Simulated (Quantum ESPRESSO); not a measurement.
# Grüneisen parameters and expansion of PbS (Fm-3m)

Aim: how the vibrations of PbS shift with volume, and the expansion that follows.

Calculated with Quantum ESPRESSO 7.5; DFT LDA, scalar-relativistic, plane waves, GBRV ultrasoft pseudopotentials.

The database entry behind the starting cell differs from later determinations by our own check (about 0.1 % short), so it need not match the best structure at ambient conditions.

## Step 1: Set-up

Symmetry: Fm-3m, No. 225, cubic system. The conventional cell has a = 5.931 Å, b = 5.931 Å, c = 5.931 Å, α = 90.00°, β = 90.00°, γ = 90.00°. Pb has 6 S at 2.97 Å nearest. S has 6 Pb at 2.97 Å nearest. Farther neighbours and most contacts between anions are not listed.

## Step 2: A first coarse run

Before spending time, one coarse run tells the gap and the pressure of the starting cell.

Input file probe.in:

```
 &control
    calculation='scf',
    prefix='x',
    outdir='./tmp',
    pseudo_dir='./pseudo',
    tprnfor=.true.,
    tstress=.true.,
    verbosity='high',
 /
 &system
    ibrav=0,
    nat=2,
    ntyp=2,
    ecutwfc=40.0,
    ecutrho=240.0,
    occupations='smearing',
    smearing='gaussian',
    degauss=0.01,
 /
 &electrons
    conv_thr=1.0d-07,
    mixing_beta=0.7,
    electron_maxstep=100,
 /
ATOMIC_SPECIES
 Pb    207.2000  Pb.upf
 S      32.0600  S.upf
CELL_PARAMETERS angstrom
     0.000000000    2.965750000    2.965750000
     2.965750000    0.000000000    2.965750000
     2.965750000    2.965750000    0.000000000
ATOMIC_POSITIONS crystal
 Pb     0.000000000   0.000000000   0.000000000
 S      0.500000000   0.500000000   0.500000000
K_POINTS automatic
 6 6 6 0 0 0
```

On the command line:

```bash
OMP_NUM_THREADS=1 mpirun -n 8 pw.x -nk 8 -in probe.in > probe.out
```

What it wrote:

```text
Program PWSCF v.7.5

     This program is part of the open-source Quantum ESPRESSO suite
     for quantum simulation of materials; please cite
         "P. Giannozzi et al., J. Phys.:Condens. Matter 21 395502 (2009);
         "P. Giannozzi et al., J. Phys.:Condens. Matter 29 465901 (2017);
         "P. Giannozzi et al., J. Chem. Phys. 152 154105 (2020);
     in publications or presentations arising from this work. More details at

     Message from routine setup:
     using ibrav=0 with symmetry is DISCOURAGED, use correct ibrav instead

     G-vector sticks info
     --------------------
     sticks:   dense  smooth     PW     G-vecs:    dense   smooth      PW
     Sum        1039     685    211                22219    12039    2085

     Using Slab Decomposition

     bravais-lattice index     =            0
     lattice parameter (alat)  =       7.9259  a.u.
     unit-cell volume          =     352.0710 (a.u.)^3
     number of atoms/cell      =            2
     number of atomic types    =            2
     number of electrons       =        20.00
     number of Kohn-Sham states=           14
     kinetic-energy cutoff     =      40.0000  Ry
     charge density cutoff     =     240.0000  Ry
     scf convergence threshold =      1.0E-07
     mixing beta               =       0.7000
     number of iterations used =            8  plain     mixing
     Exchange-correlation=  SLA  PZ   NOGX NOGC
                           (   1   1   0   0   0   0   0)

     celldm(1)=   7.925897  celldm(2)=   0.000000  celldm(3)=   0.000000
     celldm(4)=   0.000000  celldm(5)=   0.000000  celldm(6)=   0.000000

     crystal axes: (cart. coord. in units of alat)
               a(1) = (   0.000000   0.707107   0.707107 )
               a(2) = (   0.707107   0.000000   0.707107 )
               a(3) = (   0.707107   0.707107   0.000000 )

     reciprocal axes: (cart. coord. in units 2 pi/alat)
               b(1) = ( -0.707107  0.707107  0.707107 )
               b(2) = (  0.707107 -0.707107  0.707107 )
               b(3) = (  0.707107  0.707107 -0.707107 )

     PseudoPot. # 1 for Pb read from file:
     ./pseudo/Pb.upf
     Pseudo is Ultrasoft + core correction, Zval = 14.0
     Using radial grid of  899 points,  6 beta functions with:
                l(1) =   0
                l(2) =   0
                l(3) =   1
                l(4) =   1
                l(5) =   2
                l(6) =   2
     Q(r) pseudized with  6 coefficients,  rinner =    1.000   1.000   1.000
                                                       1.000   1.000

     PseudoPot. # 2 for S  read from file:
     ./pseudo/S.upf
     Pseudo is Ultrasoft + core correction, Zval =  6.0
     Using radial grid of  907 points,  6 beta functions with:
                l(1) =   0
                l(2) =   0
                l(3) =   1
                l(4) =   1
                l(5) =   2
                l(6) =   2
     Q(r) pseudized with  8 coefficients,  rinner =    1.300   1.300   1.300
                                                       1.300   1.300

     atomic species   valence    mass     pseudopotential
     Pb               14.00   207.20000     Pb( 1.00)
     S                 6.00    32.06000     S ( 1.00)

     48 Sym. Ops., with inversion, found

                                    s                        frac. trans.

      isym =  1     identity

 cryst.   s( 1) = (     1          0          0      )
                  (     0          1          0      )
                  (     0          0          1      )

 cart.    s( 1) = (  1.0000000 -0.0000000  0.0000000 )
                  ( -0.0000000  1.0000000  0.0000000 )
                  ( -0.0000000  0.0000000  1.0000000 )

      isym =  2     180 deg rotation - cart. axis [0,0,1]

 cryst.   s( 2) = (     0          1         -1      )
                  (     1          0         -1      )
                  (     0          0         -1      )

 cart.    s( 2) = ( -1.0000000  0.0000000  0.0000000 )
                  (  0.0000000 -1.0000000  0.0000000 )
                  (  0.0000000 -0.0000000  1.0000000 )

      isym =  3     180 deg rotation - cart. axis [0,1,0]

 cryst.   s( 3) = (     0         -1          1      )
                  (     0         -1          0      )
                  (     1         -1          0      )

 cart.    s( 3) = ( -1.0000000 -0.0000000 -0.0000000 )
                  (  0.0000000  1.0000000 -0.0000000 )
                  (  0.0000000  0.0000000 -1.0000000 )

      isym =  4     180 deg rotation - cart. axis [1,0,0]

 cryst.   s( 4) = (    -1          0          0      )
                  (    -1          0          1      )
                  (    -1          1          0      )

 cart.    s( 4) = (  1.0000000  0.0000000 -0.0000000 )
                  ( -0.0000000 -1.0000000 -0.0000000 )
                  ( -0.0000000 -0.0000000 -1.0000000 )

      isym =  5     180 deg rotation - cart. axis [1,1,0]

 cryst.   s( 5) = (    -1          0          1      )
[...]
cart.    s( 5) = ( -0.0000000  1.0000000 -0.0000000 )
[...]
isym =  6     180 deg rotation - cart. axis [1,-1,0]

 cryst.   s( 6) = (     0         -1          0      )
[...]
cart.    s( 6) = (  0.0000000 -1.0000000 -0.0000000 )
[...]
isym =  7      90 deg rotation - cart. axis [0,0,-1]

 cryst.   s( 7) = (     0          1          0      )
[...]
cart.    s( 7) = (  0.0000000  1.0000000  0.0000000 )
[...]
isym =  8      90 deg rotation - cart. axis [0,0,1]

 cryst.   s( 8) = (     1          0         -1      )
[...]
cart.    s( 8) = ( -0.0000000 -1.0000000  0.0000000 )
[...]
isym =  9     180 deg rotation - cart. axis [1,0,1]

 cryst.   s( 9) = (    -1          1          0      )
[...]
cart.    s( 9) = (  0.0000000  0.0000000  1.0000000 )
[...]
isym = 10     180 deg rotation - cart. axis [-1,0,1]

 cryst.   s(10) = (     0          0         -1      )
[...]
cart.    s(10) = ( -0.0000000  0.0000000 -1.0000000 )
[...]
isym = 11      90 deg rotation - cart. axis [0,1,0]

 cryst.   s(11) = (     0          0          1      )
[...]
cart.    s(11) = ( -0.0000000 -0.0000000  1.0000000 )
[...]
isym = 12      90 deg rotation - cart. axis [0,-1,0]

 cryst.   s(12) = (     1         -1          0      )
[...]
5.8105   7.2286  10.5107  13.0031  13.0031  13.6034

     occupation numbers
     1.0000   1.0000   1.0000   1.0000   1.0000   1.0000   1.0000   1.0000
     1.0000   1.0000   0.0000   0.0000   0.0000   0.0000

          k = 0.3536 0.1179-0.1179 (  1498 PWs)   bands (ev):

    -8.4508  -8.4153  -8.4037  -8.3815  -8.3696  -4.4416   0.5554   5.6880
     5.7258   6.8575  10.2340  11.9602  12.2522  14.0707

     occupation numbers
     1.0000   1.0000   1.0000   1.0000   1.0000   1.0000   1.0000   1.0000
     1.0000   1.0000   0.0000   0.0000   0.0000   0.0000

          k =-0.2357-0.4714 0.4714 (  1493 PWs)   bands (ev):

    -8.4602  -8.4171  -8.4035  -8.3747  -8.3590  -3.8842  -0.3398   5.3331
     5.9687   6.8418   9.9871  11.1290  11.7068  15.4774

     occupation numbers
     1.0000   1.0000   1.0000   1.0000   1.0000   1.0000   1.0000   1.0000
     1.0000   1.0000   0.0000   0.0000   0.0000   0.0000

          k =-0.1179-0.3536 0.3536 (  1509 PWs)   bands (ev):

    -8.4450  -8.4220  -8.3999  -8.3733  -8.3721  -4.0380  -0.1809   5.0125
     6.4665   7.5749   9.3936  10.4956  12.0930  15.6943

     occupation numbers
     1.0000   1.0000   1.0000   1.0000   1.0000   1.0000   1.0000   1.0000
     1.0000   1.0000   0.0000   0.0000   0.0000   0.0000

          k = 0.0000-0.2357 0.2357 (  1502 PWs)   bands (ev):

[...]
occupation numbers
[...]
k = 0.4714 0.0000-0.0000 (  1503 PWs)   bands (ev):

[...]
occupation numbers
[...]
k =-0.1179-0.5893 0.5893 (  1501 PWs)   bands (ev):

[...]
occupation numbers
[...]
k =-0.0000-0.4714 0.4714 (  1516 PWs)   bands (ev):

[...]
occupation numbers
[...]
k =-0.7071 0.0000 0.0000 (  1524 PWs)   bands (ev):

    -8.5582  -8.4368  -8.3735  -8.3472  -8.3472  -3.5431   0.9721   3.0650
[...]
occupation numbers
     1.0000   1.0000   1.0000   1.0000   1.0000   1.0000   1.0000   1.0000
[...]
k =-0.2357-0.4714 0.7071 (  1508 PWs)   bands (ev):

    -8.4807  -8.4114  -8.4040  -8.3696  -8.3642  -3.9368   0.1791   4.6456
[...]
occupation numbers
     1.0000   1.0000   1.0000   1.0000   1.0000   1.0000   1.0000   1.0000
     1.0000   1.0000   0.0000   0.0000   0.0000   0.0000

          k =-0.1179-0.3536 0.5893 (  1512 PWs)   bands (ev):

    -8.4916  -8.4087  -8.3912  -8.3875  -8.3548  -3.6241  -0.0614   4.3151
     4.5614   7.2899  10.0374  12.3380  12.6673  15.6936

     occupation numbers
     1.0000   1.0000   1.0000   1.0000   1.0000   1.0000   1.0000   1.0000
     1.0000   1.0000   0.0000   0.0000   0.0000   0.0000

          k =-0.7071 0.2357 0.0000 (  1510 PWs)   bands (ev):

    -8.5258  -8.4154  -8.3906  -8.3706  -8.3471  -3.5079   0.3869   3.4376
     4.3142   6.5000  11.3502  12.4609  13.3049  15.0525

     occupation numbers
     1.0000   1.0000   1.0000   1.0000   1.0000   1.0000   1.0000   1.0000
     1.0000   1.0000   0.0000   0.0000   0.0000   0.0000

     the Fermi energy is     8.4027 ev

!    total energy              =    -188.19731795 Ry
     estimated scf accuracy    <       0.00000005 Ry
     smearing contrib. (-TS)   =      -0.00009734 Ry
     internal energy E=F+TS    =    -188.19722061 Ry

     The total energy is F=E-TS. E is the sum of the following terms:
     one-electron contribution =     -36.90773508 Ry
     hartree contribution      =      31.43306305 Ry
     xc contribution           =     -71.49290452 Ry
     ewald contribution        =    -111.22964406 Ry

     convergence has been achieved in   8 iterations

     negative rho (up, down):  1.612E-02 0.000E+00

     Forces acting on atoms (cartesian axes, Ry/au):

     atom    1 type  1   force =    -0.00000000   -0.00000000    0.00000000
     atom    2 type  2   force =     0.00000000    0.00000000   -0.00000000
     The non-local contrib.  to forces
     atom    1 type  1   force =    -0.00000000    0.00000000   -0.00000000
     atom    2 type  2   force =     0.00000000    0.00000000    0.00000000
     The ionic contribution  to forces
     atom    1 type  1   force =     0.00000000    0.00000000    0.00000000
     atom    2 type  2   force =     0.00000000   -0.00000000    0.00000000
     The local contribution  to forces
     atom    1 type  1   force =     0.00000000   -0.00000000   -0.00000000
     atom    2 type  2   force =    -0.00000000   -0.00000000   -0.00000000
     The core correction contribution to forces
     atom    1 type  1   force =    -0.00000000   -0.00000000    0.00000000
     atom    2 type  2   force =    -0.00000000    0.00000000   -0.00000000
     The Hubbard contrib.    to forces
     atom    1 type  1   force =     0.00000000    0.00000000    0.00000000
     atom    2 type  2   force =     0.00000000    0.00000000    0.00000000
     The SCF correction term to forces
     atom    1 type  1   force =    -0.00000000   -0.00000000   -0.00000000
     atom    2 type  2   force =     0.00000000   -0.00000000   -0.00000000

     Total force =     0.000000     Total SCF correction =     0.000000

     Computing stress (Cartesian axis) and pressure

     negative rho (up, down):  1.612E-02 0.000E+00
          total   stress  (Ry/bohr**3)                   (kbar)     P=      -27.71
  -0.00018839  -0.00000000   0.00000000          -27.71       -0.00        0.00
  -0.00000000  -0.00018839  -0.00000000           -0.00      -27.71       -0.00
  -0.00000000  -0.00000000  -0.00018839           -0.00       -0.00      -27.71

     kinetic stress (kbar)   9318.65      0.00      0.00
                                0.00   9318.65      0.00
                                0.00      0.00   9318.65

     local   stress (kbar)    466.64     -0.00     -0.00
                               -0.00    466.64      0.00
                               -0.00      0.00    466.64

     nonloc. stress (kbar)   5769.03      0.00      0.00
                                0.00   5769.03      0.00
                                0.00      0.00   5769.03

     hartree stress (kbar)   4377.87     -0.00      0.00
                               -0.00   4377.87      0.00
                                0.00      0.00   4377.87

     exc-cor stress (kbar)  17271.68      0.00      0.00
                                0.00  17271.68      0.00
                                0.00      0.00  17271.68

     corecor stress (kbar) -21739.97     -0.00     -0.00
                               -0.00 -21739.97     -0.00
                               -0.00     -0.00 -21739.97

     ewald   stress (kbar) -15491.62      0.00      0.00
                                0.00 -15491.62      0.00
                                0.00      0.00 -15491.62

     hubbard stress (kbar)      0.00      0.00      0.00
                                0.00      0.00      0.00
                                0.00      0.00      0.00

     DFT-D   stress (kbar)      0.00      0.00      0.00
[...]
XDM     stress (kbar)      0.00      0.00      0.00
[...]
dft-nl  stress (kbar)      0.00      0.00      0.00
                                0.00      0.00      0.00
                                0.00      0.00      0.00

     TS-vdW  stress (kbar)      0.00      0.00      0.00
                                0.00      0.00      0.00
                                0.00      0.00      0.00

     MDB     stress (kbar)      0.00      0.00      0.00
                                0.00      0.00      0.00
                                0.00      0.00      0.00

     3D-RISM stress (kbar)      0.00      0.00      0.00
                                0.00      0.00      0.00
                                0.00      0.00      0.00

     Writing all to output data dir ./tmp/x.save/ :
     XML data file, charge density, pseudopotentials, collected wavefunctions

   JOB DONE.
```

Elapsed: 1.9 s, on 8 MPI ranks of Arm Neoverse V2, shared host.

Numbers from this step:

```
volume per atom   : 26.09 Å³
pressure          : -2.771 GPa
gap on the k-mesh : 0.2378 eV
```

The start is under -2.8 GPa at this level and looks like an insulator or semiconductor on this mesh.

(Continued in part 2 of 6.)

[Logs are printed without paths, hosts, clocks, repeated set-up lines and the standing remarks that a program may print on its own settings, such as how far it seeks lower states.]

[Hosts, paths, dates, database ids (printed as entryN), source tags and the programs' standing remarks are cut or masked in the printed files.]

[A step with changed settings may run another functional than the one named; its input shows which.]

[Of the runs on displaced cells, only some may be shown.]
